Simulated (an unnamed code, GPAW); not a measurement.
# Geometry or basis: what sets the conductance of benzene-1,3-dithiol between two Pd chains

How well does benzene-1,3-dithiol between two Pd chains conduct once its atoms have relaxed, and how much do cheaper levels lose?

Calculated with GPAW 26.7.0 and the unnamed code; unnamed-code plane waves; relaxation of the junction with the lead ends held; PAW set soft_1, in the first sound run; inputs show where later runs differ.

Most raw output is cut from this account.

## (1) Set-up

The cell holds 28 atoms: 16 Pd, 2 S, 4 H and 6 C. Its edges and angles: a = 18.321 Å, b = 9.498 Å, c = 42.873 Å, α = 90.0°, β = 90.0°, γ = 90.0°. Regions: left lead, 8 atoms (8 Pd); channel, 12 atoms (2 S, 4 H and 6 C); right lead, 8 atoms (8 Pd). Vacuum lies along a and b. The structure is stacked along c, and the current runs across the ab planes.

## (2) Relaxation

Transmission follows bond lengths closely, so the atoms between the held lead ends are relaxed first, from a slightly shaken start that lets symmetry break.

input.yaml

```yaml
crystal:
  lattice:
    - [18.3213544895, 0.0, 0.0]
    - [0.0, 9.497825404, 0.0]
    - [0.0, 0.0, 42.8732901641]
  atoms:
    - { symbol: Pd, position: [0.5, 0.5, 0.0291556817] }
    - { symbol: Pd, position: [0.5, 0.5, 0.087467045] }
    - { symbol: Pd, position: [0.5, 0.5, 0.1457784083] }
    - { symbol: Pd, position: [0.5, 0.5, 0.2040897717] }
    - { symbol: Pd, position: [0.5, 0.5, 0.262401135] }
    - { symbol: Pd, position: [0.5, 0.5, 0.3207124983] }
    - { symbol: Pd, position: [0.4980238642, 0.5004149095, 0.3788622246] }
    - { symbol: Pd, position: [0.4991416329, 0.5009202241, 0.437984846] }
[... 16 atom lines left out ...]
    - { symbol: Pd, position: [0.5, 0.5, 0.7959102283] }
    - { symbol: Pd, position: [0.5, 0.5, 0.8542215917] }
    - { symbol: Pd, position: [0.5, 0.5, 0.912532955] }
    - { symbol: Pd, position: [0.5, 0.5, 0.9708443183] }
kpoints:
  mp_grid: { grid: [1, 1, 2] }
hamiltonian:
  xc: pbe
  pseudopotentials: { kind: paw, paw: { folder: soft_1 } }
scf:
  occupations: { method: fermi_dirac, width: 0.1 }
relax:
  f_tol: 0.03
  max_steps: 80
  constraints: [{ sites: [0, 1, 2, 3, 4, 5, 22, 23, 24, 25, 26, 27] }]
```

The run is started by

```bash
dft run input.yaml --threads 4 --pin off --max-ram 8192MiB --backend cpu --events-out ev --progress --plain --runs-dir out
```

Elapsed: 70 min, on 4 threads of Arm Neoverse N1, shared host; peak memory 7.4 GiB; 4.5 h of CPU time.

The steps of the relaxation (22 of 33):

```tsv
step	energy less that of the first step (eV)	largest force component (eV/Å)
1	0.0000	8.8069
3	-1.2597	1.1012
4	-1.4228	0.2566
6	-1.6951	0.2049
7	-1.8471	0.2153
9	-2.0943	0.2318
10	-2.1318	0.6562
12	-2.4031	0.1948
13	-2.4968	0.1449
15	-2.6654	0.1419
16	-2.7457	0.1369
18	-2.9079	0.0891
19	-2.9896	0.1369
21	-3.1008	0.0956
22	-3.1352	0.1557
24	-3.1895	0.1192
25	-3.2101	0.1026
27	-3.2386	0.0477
28	-3.2491	0.0374
30	-3.2593	0.0500
31	-3.2602	0.0396
33	-3.2605	0.0197
```

The atoms that moved most (Å):

```tsv
atom	dx	dy	dz	length
H16	-3.041	-1.997	-1.204	3.832
H19	-3.029	-1.814	-1.145	3.712
C15	-3.048	-1.764	-1.100	3.690
H10	-3.010	-1.597	-1.156	3.598
C17	-3.009	-1.596	-1.111	3.583
C12	-2.970	-1.472	-1.161	3.512
S20	-3.059	-1.249	-1.125	3.490
C18	-2.951	-1.314	-1.120	3.419
```

This step gave:

```
free energy         : -114902.7818 eV
smearing term TS    : 1.582 eV
symmetry operations : 1
```

The relaxation lowered the energy of the cell by 3.26 eV.

## (3) Plane waves, PBE

Plane waves give the reference curve, free of the bias of atom-centred orbitals.

This step: unnamed-code plane waves; Landauer transmission by layers, zero bias; PAW set soft_1 (unnamed code).

input.yaml

```yaml
crystal:
  lattice:
    - [18.3213544895, 0.0, 0.0]
    - [0.0, 9.497825404, 0.0]
    - [0.0, 0.0, 42.8732901641]
  atoms:
    - { symbol: Pd, position: [0.5, 0.5, 0.0291556817] }
    - { symbol: Pd, position: [0.5, 0.5, 0.087467045] }
    - { symbol: Pd, position: [0.5, 0.5, 0.1457784083] }
    - { symbol: Pd, position: [0.5, 0.5, 0.2040897717] }
    - { symbol: Pd, position: [0.5, 0.5, 0.262401135] }
    - { symbol: Pd, position: [0.5, 0.5, 0.3207124983] }
    - { symbol: Pd, position: [0.4979000318, 0.658213831, 0.3703130464] }
    - { symbol: Pd, position: [0.4427044431, 0.4098429254, 0.3727532933] }
[... 16 atom lines left out ...]
    - { symbol: Pd, position: [0.5, 0.5, 0.7959102283] }
    - { symbol: Pd, position: [0.5, 0.5, 0.8542215917] }
    - { symbol: Pd, position: [0.5, 0.5, 0.912532955] }
    - { symbol: Pd, position: [0.5, 0.5, 0.9708443183] }
kpoints:
  mp_grid: { grid: [1, 1, 2] }
hamiltonian:
  xc: pbe
  pseudopotentials: { kind: paw, paw: { folder: soft_1 } }
scf:
  occupations: { method: fermi_dirac, width: 0.1 }
output:
  transmission:
    leads: [[0, 1]]
    e_range: [-2, 2]
    de: 0.025
    kmesh: [1, 1]
    reduced_basis: true
  write_potential: true
  write_density: true
  volumetric_format: npy
  elf: true
```

Elapsed: 4.5 s, on 4 threads; peak memory 0.47 GiB.

The input was rejected at the start.

The program's message: “Error: memory limit exceeded: the `transmission` phase of `transmission` needs 10.30 GiB against the run's memory maximum of 8.00 GiB; largest carriers: transmission 8.33 GiB, source scf state 0.87 Gi …”

## (4) Double-zeta polarised basis

Localised orbitals split the wire into layers that couple to their neighbours alone, which is what the Green's function method needs; double zeta with polarisation is the usual level for numbers.

This step: GPAW LCAO, PAW setups; Landauer transmission from Green's functions with principal layers (ASE), zero bias (GPAW 26.7.0).

run.py

```python
import json
import numpy as np
from ase import Atoms
from ase.transport.calculators import TransportCalculator
from gpaw import GPAW, FermiDirac
from gpaw.lcao.tools import get_lcao_hamiltonian
from scipy.linalg import eigh

# The junction with lead layers at both ends, along the third cell vector
device = Atoms(
    ['Pd', 'Pd', 'Pd', 'Pd', 'Pd', 'Pd', 'Pd', 'Pd', 'S', 'H', 'C', 'C', 'H', 'C', 'C', 'H', 'C', 'C', 'H', 'S', 'Pd', 'Pd', 'Pd', 'Pd', 'Pd', 'Pd', 'Pd', 'Pd'],
    positions=[
        [9.16068, 4.74891, 1.25000],
        [9.16068, 4.74891, 3.75000],
        [9.16068, 4.74891, 6.25000],
        [9.16068, 4.74891, 8.75000],
        [9.16068, 4.74891, 11.25000],
        [9.16068, 4.74891, 13.75000],
        [9.12220, 6.25160, 15.87654],
        [8.11095, 3.89262, 15.98116],
        [7.94915, 5.43523, 17.63633],
        [10.81764, 4.67244, 18.12668],
        [8.92494, 5.06662, 19.09827],
        [10.29192, 4.74328, 19.07857],
        [7.18205, 5.41384, 20.33696],
        [8.24307, 5.16062, 20.32404],
        [10.95655, 4.52370, 20.28681],
        [12.01997, 4.28179, 20.27500],
        [10.28871, 4.60726, 21.50906],
        [8.91582, 4.91937, 21.54454],
        [10.81779, 4.42973, 22.44573],
        [7.93173, 4.99165, 23.01488],
        [8.86476, 4.23409, 24.86034],
        [9.16032, 5.77807, 26.84205],
        [9.16068, 4.74891, 29.12329],
        [9.16068, 4.74891, 31.62329],
        [9.16068, 4.74891, 34.12329],
        [9.16068, 4.74891, 36.62329],
        [9.16068, 4.74891, 39.12329],
        [9.16068, 4.74891, 41.62329]],
    cell=[[18.32135, 0.0, 0.0], [0.0, 9.49783, 0.0], [0.0, 0.0, 42.87329]],
    pbc=True)

# One principal layer of the lead: the first 5 atoms of the device
lead = Atoms(
    ['Pd', 'Pd', 'Pd', 'Pd', 'Pd'],
    positions=[
        [9.16068, 4.74891, 1.25000],
        [9.16068, 4.74891, 3.75000],
        [9.16068, 4.74891, 6.25000],
        [9.16068, 4.74891, 8.75000],
        [9.16068, 4.74891, 11.25000]],
    cell=[[18.32135, 0.0, 0.0], [0.0, 9.49783, 0.0], [0.0, 0.0, 12.5]],
    pbc=True)

settings = dict(mode='lcao', basis='dzp', xc='PBE', h=0.2,
                occupations=FermiDirac(0.1), maxiter=250,
                mixer=dict(beta=0.1, nmaxold=8, weight=100.0),
                convergence=dict(density=0.0001))
energies = np.arange(-2, 2 + 1e-9, 0.025)
eta = 0.0001
n1, n2 = 1, 1
# k and -k transmit alike, so half of the mesh across the current serves
mesh = [(i, j) for i in range(n1) for j in range(n2) if (i, j) <= (-i % n1, -j % n2)]
weights = np.array([1 if (i, j) == (-i % n1, -j % n2) else 2 for i, j in mesh]) / (n1 * n2)

# [... helper functions left out ...]
fermi_lead = ground_state(lead, (1, 1, 9), 'lead.txt')
fermi_device = ground_state(device, (1, 1, 2), 'device.txt')
# [... loop over the mesh left out, but for ...]
        # Shift the lead onto the potential of the device's first layer
        shift = ((H[:, 0, 0] - H0[:, 0, 0]) / S0[0, 0]).real.mean()
# [...]
kT = 8.617333e-5 * 300
bias = [0.1, 0.2, 0.5, 1.0, 1.5, 2.0]
# [... integrals and printing left out ...]
```

The run is started by

```bash
OMP_NUM_THREADS=1 OPENBLAS_NUM_THREADS=1 python run.py
```

This step gave:

```yaml
conductance: 0.06811 G₀
largest_coupling_past_the_next_principal_layer: 1.07e-4 eV
largest_misfit_of_the_first_principal_layer: 0.1947 eV
shift_that_aligns_the_lead: -0.002273 eV
basis_functions_of_the_junction: 556
basis_functions_of_a_principal_layer: 135
transmission_at_the_fermi_level_one_spin: 0.06236
```

One spin. The transmission, zone mean by energy, zero at the Fermi level:

```tsv
energy (eV)	transmission, zone mean
-2.000	0.0181
-1.900	0.0249
-1.800	0.0173
-1.700	0.0237
-1.600	0.144
-1.575	0.338
-1.500	0.0388
-1.400	0.0118
-1.300	0.0128
-1.200	0.0327
-1.100	0.0323
-1.000	0.0568
-0.900	0.100
-0.800	0.111
-0.725	0.258
-0.700	0.236
-0.600	0.0850
-0.550	0.221
-0.500	0.0908
-0.400	0.0267
-0.300	0.0380
-0.200	0.0676
-0.100	0.131
0.000	0.0624
0.100	0.0465
0.200	0.0371
0.300	0.0351
0.400	0.0322
0.500	0.0291
0.600	0.0259
0.700	0.023
0.800	0.0204
0.900	0.0181
1.000	0.0162
1.100	0.0146
1.200	0.0132
1.300	0.0120
1.400	0.0110
1.500	0.0101
1.600	0.00939
1.700	0.00872
1.800	0.00814
1.900	0.00762
2.000	0.00715
```

Not self-consistent under bias; the bias window is split evenly. The current through one cell, from the zero-bias transmission by bias:

```tsv
bias (V)	current through one cell, from the zero-bias transmission (μA)
0.100	0.540
0.200	1.13
0.500	2.55
1.000	3.98
1.500	7.10
2.000	9.55
```

Table of transmission of the three most open eigenchannels by energy, zero at the Fermi level:

```tsv
energy (eV)	channel 1	channel 2	channel 3
-2.000	0.0177	3.2e-4	6.5e-5
-1.800	0.0171	1.9e-4	7.4e-6
-1.600	0.111	0.0329	1.5e-6
-1.400	0.0113	5.3e-4	7.5e-8
-1.200	0.0288	0.00392	2.6e-6
-1.000	0.0532	0.00357	3.0e-5
-0.800	0.109	0.00152	1.4e-4
-0.600	0.0812	0.00358	1.9e-4
-0.400	0.0153	0.0114	1.7e-5
-0.200	0.0596	0.00799	4.4e-6
0.000	0.0512	0.0111	2.2e-6
0.200	0.0371	4.2e-10	0
0.400	0.0322	4.2e-10	0
0.600	0.0259	4.1e-10	0
0.800	0.0204	4.0e-10	0
1.000	0.0162	3.9e-10	0
1.200	0.0132	3.8e-10	0
1.400	0.0110	3.5e-10	0
1.600	0.00939	3.3e-10	0
1.800	0.00814	2.9e-10	0
2.000	0.00715	2.4e-10	0
```

Couplings past the next layer reach 1.1e-4 eV, small enough to drop; the matrix elements of the cell's first layer differ from the bulk lead's by up to 0.19 eV. That layer keeps its own values in the calculation, and only beyond it is the lead taken as perfect. The Fermi levels of lead and junction count from different zeros of potential, one for each periodic cell; with both set to zero, the small remaining shift is what aligns them. By hand: G = 0.06811 × 77.48 μS = 5.28 μS, a resistance of 189 kΩ; at 0.1 V a linear junction would pass 0.528 μA, and the integral over the bias window gives 0.540 μA.

## (5) Single-zeta polarised basis

One radial function a shell plus polarisation makes the matrices smaller; the question is what that costs.

run.py: that of step 4 with these lines changed.

```diff
@@ -55,3 +55,3 @@
 
-settings = dict(mode='lcao', basis='dzp', xc='PBE', h=0.2,
+settings = dict(mode='lcao', basis='szp(dzp)', xc='PBE', h=0.2,
                 occupations=FermiDirac(0.1), maxiter=250,
```

Numbers from this step:

```yaml
conductance: 0.03443 G₀
largest_coupling_past_the_next_principal_layer: 1.09e-4 eV
largest_misfit_of_the_first_principal_layer: 0.1486 eV
shift_that_aligns_the_lead: 0.001593 eV
basis_functions_of_the_junction: 328
basis_functions_of_a_principal_layer: 75
transmission_at_the_fermi_level_one_spin: 0.03892
```

One spin. The transmission, zone mean by energy, zero at the Fermi level:

energy (eV), transmission, zone mean and a bar:
```
   -2.000      0.023 ##
   -1.900      0.021 ##
   -1.800      0.017 #
   -1.700      0.042 ####
   -1.625      0.273 ##############################
   -1.600      0.111 ############
   -1.500      0.015 #
   -1.400      0.013 #
   -1.300      0.024 ##
   -1.200      0.012 #
   -1.100      0.014 #
   -1.000      0.035 ###
   -0.900      0.054 #####
   -0.800      0.139 ###############
   -0.775      0.162 ##################
   -0.700      0.050 #####
   -0.600      0.005 
   -0.550      0.180 ####################
   -0.500      0.019 ##
   -0.400      0.006 
   -0.300      0.006 
   -0.200      0.030 ###
   -0.100      0.026 ##
    0.000      0.039 ####
    0.025      0.041 ####
    0.100      0.036 ###
    0.200      0.028 ###
    0.300      0.025 ##
    0.400      0.023 ##
    0.500      0.022 ##
    0.600      0.020 ##
    0.700      0.019 ##
    0.800      0.018 #
    0.900      0.016 #
    1.000      0.015 #
    1.100      0.014 #
    1.200      0.012 #
    1.300      0.011 #
    1.400      0.011 #
    1.500      0.010 #
    1.600      0.009 
    1.700      0.009 
    1.800      0.008 
    1.900      0.008 
    2.000      0.007
```

Not self-consistent under bias; the bias window is split evenly. The current through one cell, from the zero-bias transmission by bias:

```tsv
bias (V)	current through one cell, from the zero-bias transmission (μA)
0.100	0.257
0.200	0.485
0.500	1.14
1.000	1.82
1.500	3.09
2.000	4.82
```

Table of transmission of the three most open eigenchannels by energy, zero at the Fermi level:

```tsv
energy (eV)	channel 1	channel 2	channel 3
-2.000	0.0222	3.2e-4	1.5e-5
-1.800	0.0158	7.5e-4	5.1e-6
-1.600	0.0801	0.0311	6.6e-7
-1.400	0.0128	6.8e-5	1.9e-8
-1.200	0.00988	0.00166	4.2e-6
-1.000	0.0336	0.00154	2.8e-5
-0.800	0.132	0.00705	2.4e-5
-0.600	0.00367	0.00118	3.7e-5
-0.400	0.00375	0.00187	2.9e-6
-0.200	0.0276	0.00236	1.0e-5
0.000	0.0387	1.8e-4	1.9e-5
0.200	0.0282	6.0e-12	0
0.400	0.0232	5.9e-12	0
0.600	0.0204	5.7e-12	0
0.800	0.0176	5.4e-12	0
1.000	0.0148	5.1e-12	0
1.200	0.0124	4.6e-12	0
1.400	0.0106	4.1e-12	0
1.600	0.00917	3.4e-12	0
1.800	0.00812	2.7e-12	0
2.000	0.00730	1.9e-12	0
```

The conductance, 0.0344 G₀, lies 49 % below that of the dzp run. At 0.075 eV T drops to or jumps from 0.00787 where the lead's channel count changes: a band edge of the lead lies in the thermal window, and enters the average.

## (6) Minimal basis

One function for each valence shell of the setup, as for a first survey of a large system.

run.py: that of step 5 with these lines changed.

```diff
@@ -55,3 +55,3 @@
 
-settings = dict(mode='lcao', basis='szp(dzp)', xc='PBE', h=0.2,
+settings = dict(mode='lcao', basis='sz(dzp)', xc='PBE', h=0.2,
                 occupations=FermiDirac(0.1), maxiter=250,
```

This step gave:

```
conductance                                             : 0.03717 G₀
largest coupling past the next principal layer          : 1.08e-4 eV
largest misfit of the first principal layer             : 0.1456 eV
shift that aligns the lead                              : 0.002758 eV
basis functions of the junction                         : 228
basis functions of a principal layer                    : 60
transmission at the Fermi level (one spin)              : 0.03985
open channels of the lead at the Fermi level (one spin) : 4
```

One spin. Transmission, zone mean against energy, zero at the Fermi level:

energy (eV), transmission, zone mean and a bar:
```
   -2.000      0.015 ##
   -1.900      0.010 #
   -1.800      0.007 #
   -1.700      0.013 ##
   -1.600      0.150 ##############################
   -1.500      0.018 ###
   -1.400      0.007 #
   -1.300      0.009 #
   -1.200      0.019 ###
   -1.100      0.014 ##
   -1.000      0.027 #####
   -0.900      0.028 #####
   -0.800      0.036 #######
   -0.700      0.086 #################
   -0.675      0.096 ###################
   -0.600      0.038 #######
   -0.525      0.026 #####
   -0.500      0.004 
   -0.400      0.005 
   -0.300      0.007 #
   -0.200      0.026 ####
   -0.100      0.033 ######
    0.000      0.040 #######
    0.025      0.041 ########
    0.100      0.033 ######
    0.200      0.025 ####
    0.300      0.022 ####
    0.400      0.020 ###
    0.500      0.019 ###
    0.600      0.018 ###
    0.700      0.016 ###
    0.800      0.015 ##
    0.900      0.014 ##
    1.000      0.013 ##
    1.100      0.012 ##
    1.200      0.011 #
    1.300      0.010 #
    1.400      0.009 #
    1.500      0.009 #
    1.600      0.008 #
    1.700      0.007 #
    1.800      0.007 #
    1.900      0.007 #
    2.000      0.006 #
```

The conductance, 0.0372 G₀, lies 45 % below that of the dzp run.

## (7) revPBE in the dzp basis: xc = "revPBE"

Back in the dzp basis, the functional changes from PBE to revPBE, to set the spread between functionals beside that between bases.

run.py: that of step 6 with these lines changed.

```diff
@@ -55,3 +55,3 @@
 
-settings = dict(mode='lcao', basis='sz(dzp)', xc='PBE', h=0.2,
+settings = dict(mode='lcao', basis='dzp', xc='revPBE', h=0.2,
                 occupations=FermiDirac(0.1), maxiter=250,
```

Numbers from this step:

* conductance: 0.06329 G₀
* largest coupling past the next principal layer: 1.03e-4 eV
* largest misfit of the first principal layer: 0.1853 eV
* shift that aligns the lead: -0.001543 eV
* basis functions of the junction: 556
* basis functions of a principal layer: 135
* transmission at the Fermi level (one spin): 0.05785

The conductance, 0.0633 G₀, lies 7.1 % below that of the dzp run. At 0.125 eV T drops to or jumps from 0.0985 where the lead's channel count changes: a band edge of the lead lies in the thermal window, and enters the average.

## (8) The structure as built: geometry = "as built"

The dzp basis with PBE on the structure as first built shows what the relaxation was worth.

run.py: that of step 7 with these lines changed.

```diff
@@ -18,18 +18,18 @@
         [9.16068, 4.74891, 13.75000],
-        [9.12220, 6.25160, 15.87654],
-        [8.11095, 3.89262, 15.98116],
-        [7.94915, 5.43523, 17.63633],
-        [10.81764, 4.67244, 18.12668],
-        [8.92494, 5.06662, 19.09827],
-        [10.29192, 4.74328, 19.07857],
-        [7.18205, 5.41384, 20.33696],
-        [8.24307, 5.16062, 20.32404],
-        [10.95655, 4.52370, 20.28681],
-        [12.01997, 4.28179, 20.27500],
-        [10.28871, 4.60726, 21.50906],
-        [8.91582, 4.91937, 21.54454],
-        [10.81779, 4.42973, 22.44573],
-        [7.93173, 4.99165, 23.01488],
-        [8.86476, 4.23409, 24.86034],
-        [9.16032, 5.77807, 26.84205],
+        [9.16068, 4.74891, 16.25000],
+        [9.16068, 4.74891, 18.75000],
+        [11.01453, 6.23946, 18.67331],
+        [13.84184, 6.23906, 19.29318],
+        [11.88924, 6.22632, 20.22357],
+        [13.28637, 6.23290, 20.22848],
+        [10.10566, 6.24783, 21.43663],
+        [11.19245, 6.23042, 21.43664],
+        [13.98422, 6.23530, 21.43666],
+        [15.07135, 6.24269, 21.43667],
+        [13.28636, 6.23293, 22.64483],
+        [11.88922, 6.22635, 22.64972],
+        [13.84181, 6.23911, 23.58014],
+        [11.01449, 6.23952, 24.19996],
+        [9.16068, 4.74891, 24.12329],
+        [9.16068, 4.74891, 26.62329],
         [9.16068, 4.74891, 29.12329],
@@ -55,3 +55,3 @@
 
-settings = dict(mode='lcao', basis='dzp', xc='revPBE', h=0.2,
+settings = dict(mode='lcao', basis='dzp', xc='PBE', h=0.2,
                 occupations=FermiDirac(0.1), maxiter=250,
```

This step gave:

* conductance: 0.1689 G₀
* largest coupling past the next principal layer: 1.07e-4 eV
* largest misfit of the first principal layer: 0.05957 eV
* shift that aligns the lead: -0.002418 eV
* transmission at the Fermi level (one spin): 0.1375

One spin. Table of transmission, zone mean by energy, zero at the Fermi level:

```tsv
energy (eV)	transmission, zone mean
-2.000	0.413
-1.900	0.575
-1.800	0.640
-1.700	0.540
-1.600	0.460
-1.550	1.06
-1.500	1.02
-1.400	0.0552
-1.300	0.0212
-1.200	0.00952
-1.100	0.00441
-1.000	0.00274
-0.900	0.00182
-0.800	0.00176
-0.700	0.0514
-0.600	0.0373
-0.500	0.206
-0.475	0.706
-0.400	0.177
-0.300	0.508
-0.275	0.983
-0.200	0.860
-0.150	1.02
-0.100	0.579
0.000	0.137
0.100	0.0386
0.200	0.00316
0.300	0.00143
0.400	7.9e-4
0.500	4.8e-4
0.600	3.2e-4
0.700	2.3e-4
0.800	2.0e-4
0.900	2.5e-4
1.000	4.8e-4
1.100	0.00120
1.200	0.00338
1.300	0.00946
1.400	0.0245
1.500	0.0560
1.600	0.108
1.700	0.175
1.800	0.242
1.900	0.298
2.000	0.338
```

The conductance, 0.169 G₀, lies 148 % above that of the dzp run.

## (9) The ladder

Results by setting:

```tsv
no.	run	conductance (G₀)
1	dzp	0.06811
2	szp	0.03443
3	sz	0.03717
4	dzp revPBE	0.06329
5	asbuilt	0.1689
```

[end of part 1 of 2]

[Logs are printed without paths, hosts, clocks, repeated set-up lines and the standing remarks that a program may print on its own settings, such as how far it seeks lower states.]

[Hosts, paths, dates, database ids (printed as entryN), source tags and the programs' standing remarks are cut or masked in the printed files.]
